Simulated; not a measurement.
# NbC/SiC/TiC: conductance against the thickness of the layer, part 3 of 3

Aim: the conductance of NbC/SiC/TiC junctions as the barrier thickens. The lower electrode is NbC rock salt(111), the upper one TiC rock salt(111); the barrier is SiC zinc blende(111) (whole bilayers). In the first transport cell, after relaxation, the nearest pair of electrode and barrier is C–C at 3.04 Å, at a slant, too long for a bond, at the lower face and C–Si at 1.87 Å, along the normal, at the upper one. A gap without bonds adds to the barrier. All share a net of side 3.182 Å, which strains the lower electrode by +0.0 %, the upper one by +3.9 % and the barrier by +2.7 %, against typed lattice constants near PBE's. The first steps treat the bulk electrodes alone.

PBE DFT, plane waves, PAW files (the session's first sound run).

So far. Step 10 (Conductance, atomic planes in the barrier 12, gap …): G = 2.8e12 S/m² (1/G = 0.358 Ω µm²), 0.37 times the step before of this kind. The largest error estimate is 100 %, from the leads' potential steps. In the worse lead the potential repeats within 66 meV, which the program flags as too much for a lead, so G carries that doubt. Step 12 (Fit against thickness): From the end points alone, β = ln(1.36e+14 / 2.8e+12) / 9.99 Å = 3.88 / 9.99 Å = 0.39 Å⁻¹.

**14. A check of the settings, 34 atoms**

This step: PBE DFT, plane waves, PAW files; ballistic transmission by layer matching between semi-infinite leads; changed: output.transmission.e_range = [0, 2], output.transmission.de = 0.05.

System of this step: NbC/SiC/TiC. The cell holds 34 atoms: 18 C, 7 Nb, 2 Si and 7 Ti. Its edges and angles: a = 3.182 Å, b = 3.182 Å, c = 55.826 Å, α = 90.0°, β = 90.0°, γ = 120.0°. Regions: left electrode, 15 atoms (8 C and 7 Nb); barrier, 4 atoms (2 C and 2 Si); right electrode, 15 atoms (8 C and 7 Ti). Vacuum lies along c.

This run repeats an earlier one, its twin (the conductance run, 4 atomic planes between the electrodes), with two settings changed (output.transmission.e_range, output.transmission.de; files written aside). It is meant to test what the energy window and step decide. Where the input is shown as a difference, that is against the step before, not the twin.

input.yaml

```yaml
crystal:
  lattice:
    - [3.182, 0.0, 0.0]
    - [-1.591, 2.7556928348, 0.0]
    - [0.0, 0.0, 55.8264983541]
  atoms:
    - { symbol: C, position: [0.66666667, 0.33333333, 0.1253884841] }
    - { symbol: Nb, position: [0.0, 0.0, 0.1485241958] }
    - { symbol: C, position: [0.33333333, 0.66666667, 0.1716599075] }
    - { symbol: Nb, position: [0.66666667, 0.33333333, 0.1947956192] }
    - { symbol: C, position: [0.0, 0.0, 0.2179313309] }
    - { symbol: Nb, position: [0.33333333, 0.66666667, 0.2410670426] }
    - { symbol: C, position: [0.66666667, 0.33333333, 0.2642027543] }
    - { symbol: Nb, position: [0.0, 0.0, 0.287338466] }
[... 22 atom lines left out ...]
    - { symbol: Ti, position: [0.0, 0.0, 0.8089017076] }
    - { symbol: C, position: [0.33333333, 0.66666667, 0.8308049771] }
    - { symbol: Ti, position: [0.66666667, 0.33333333, 0.8527082465] }
    - { symbol: C, position: [0.0, 0.0, 0.8746115159] }
kpoints:
  mp_grid: { grid: [12, 12, 1] }
scf:
  occupations: { method: fermi_dirac, width: 0.1 }
  max_iter: 150
hamiltonian:
  xc: pbe
output:
  transmission:
    kmesh: [30, 30]
    e_range: [0, 2]
    de: 0.05
    leads: [[6, 8], [26, 28]]
```

Command:

```
dft run input.yaml --threads 4 --pin off --max-ram 12288MiB --backend cpu --events-out ev --progress --plain --runs-dir out
```

Elapsed: 3.7 min, on 4 threads of Arm Neoverse V2, shared host; peak memory 2.4 GiB.

Numbers from this step:

* free energy: -55157.2448 eV
* Fermi energy: 9.533 eV
* transmission at the Fermi level (a spin, zone mean): 0.1490
* potential step in the lower lead: 65.2 meV
* potential step in the upper lead: 34.9 meV

One spin. Transmission, zone mean against energy, zero at the Fermi level:

energy (eV), transmission, zone mean and a bar:
```
    0.000      0.149 ##############
    0.050      0.179 #################
    0.150      0.231 ######################
    0.200      0.249 ########################
    0.300      0.307 ##############################
    0.350      0.302 #############################
    0.400      0.259 #########################
    0.500      0.183 #################
    0.550      0.163 ###############
    0.600      0.143 #############
    0.700      0.116 ##########
    0.750      0.102 #########
    0.850      0.081 #######
    0.900      0.071 ######
    0.950      0.064 #####
    1.050      0.052 ####
    1.100      0.046 ###
    1.150      0.042 ###
    1.250      0.035 ##
    1.300      0.033 ##
    1.400      0.026 #
    1.450      0.024 #
    1.500      0.022 #
    1.600      0.021 #
    1.650      0.020 #
    1.700      0.019 #
    1.800      0.019 #
    1.850      0.016 
    1.950      0.014 
    2.000      0.014
```

One spin. Open channels, zone mean against energy, zero at the Fermi level:

| energy (eV) | lower lead | upper lead |
| --- | --- | --- |
| 0.000 | 1.27 | 0.417 |
| 0.050 | 1.26 | 0.463 |
| 0.100 | 1.27 | 0.49 |
| 0.150 | 1.27 | 0.523 |
| 0.200 | 1.29 | 0.52 |
| 0.250 | 1.38 | 0.56 |
| 0.300 | 1.41 | 0.627 |
| 0.400 | 1.42 | 0.647 |
| 0.450 | 1.44 | 0.678 |
| 0.500 | 1.43 | 0.751 |
| 0.550 | 1.46 | 0.804 |
| 0.600 | 1.47 | 0.838 |
| 0.650 | 1.56 | 0.878 |
| 0.700 | 1.59 | 0.896 |
| 0.750 | 1.58 | 0.956 |
| 0.800 | 1.60 | 1.01 |
| 0.850 | 1.62 | 1.04 |
| 0.900 | 1.64 | 1.04 |
| 0.950 | 1.70 | 1.05 |
| 1.050 | 1.72 | 1.12 |
| 1.100 | 1.78 | 1.13 |
| 1.150 | 1.80 | 1.15 |
| 1.200 | 1.84 | 1.15 |
| 1.250 | 1.88 | 1.15 |
| 1.300 | 1.90 | 1.25 |
| 1.350 | 1.68 | 1.27 |
| 1.400 | 1.67 | 1.28 |
| 1.450 | 1.66 | 1.31 |
| 1.500 | 1.72 | 1.31 |
| 1.550 | 1.82 | 1.35 |
| 1.600 | 1.90 | 1.39 |
| 1.700 | 1.98 | 1.41 |
| 1.750 | 2.07 | 1.45 |
| 1.800 | 2.15 | 1.45 |
| 1.850 | 2.24 | 1.53 |
| 1.900 | 2.30 | 1.56 |
| 1.950 | 2.35 | 1.57 |
| 2.000 | 2.36 | 1.57 |

Transmission over k1 and k2. At 0.0000 eV from the Fermi level.

Ten even steps from '_' (0.000) to '@' (0.949), each cell a mean:
```
______::..________________==________________________________
__..____++==______________##--____::________________________
____==--++**##____________@@**====++________________________
______++##**%%@@__________##%%**##%%________________________
________==@@@@@@==________..##@@@@@@________________________
__________..--++::____________--++--________________________
____________________________________________________________
________________________::==::______________________________
____::..::..__________--::::::--::..__________..::::..______
__..--**%%%%**::______==..%%%%%%==--..______==@@@@##++::____
______..++**%%%%..____..::%%%%##%%**::______--@@%%**==______
______::++**%%@@==______::::**%%%%%%..--______==%%%%##++::__
______..::======..________::::++====..==________..====----..
______________________________..::==::..____________________
____________________________________________________________
__________________________..--..____________..--..__________
__________________________%%@@%%++__________==@@%%%%..______
__________________________@@####@@++________..@@%%##%%--____
__________________________**++++##@@__________--@@**++++==__
__________________________--..__==##______________**==__..::
__________________________________==________________--::____
__________________________________..________________________
```
Columns: k1 (b1) from -0.5 to 0.467; rows upwards: k2 (b2) from -0.5 to 0.467.

The transmission at the Fermi level, both spins, is 0.298 against 0.303 in the twin: a change of -2 %, at 1.4 times the CPU time.

**15. Outcome**

```json
{
  "1/G at 7.24 Å gap": "0.00737 Ω um²",
  "1/G at 17.2 Å gap": "0.358 Ω um²",
  "decay constant β": "0.38 Å⁻¹"
}
```

A fit of ln G against d gives β = 0.38 Å⁻¹, and step by step the slopes are 0.44, 0.39, 0.33 and 0.40 Å⁻¹. They differ by more than a fifth, so the fit is an average; how much of this is a real bend and how much error of the runs wasn't traced. A transmission of 0.045 across 9.7 Å is too high for tunnelling deep in a gap, so the spacer works as a low barrier at best. The program's largest error estimate on these conductances is 102 %, from the leads' potential steps, in the run that gave 1.7e13 S/m², so that value may be off by a large factor, and what is derived from it shares the doubt. In 5 of these 5 runs a lead's potential steps by more than 25 meV, which the program flags as too much. No spin-orbit coupling, phonons, disorder or image charges enter; the interfaces are ordered, one cell wide and lattice-matched by strain. Semilocal gaps are too small, which can bring a band edge of the barrier nearer to the Fermi level than it is.

[Logs are printed without paths, hosts, clocks, repeated set-up lines and the standing remarks that a program may print on its own settings, such as how far it seeks lower states.]

[Hosts, paths, dates, database ids (printed as entryN), source tags and the programs' standing remarks are cut or masked in the printed files.]
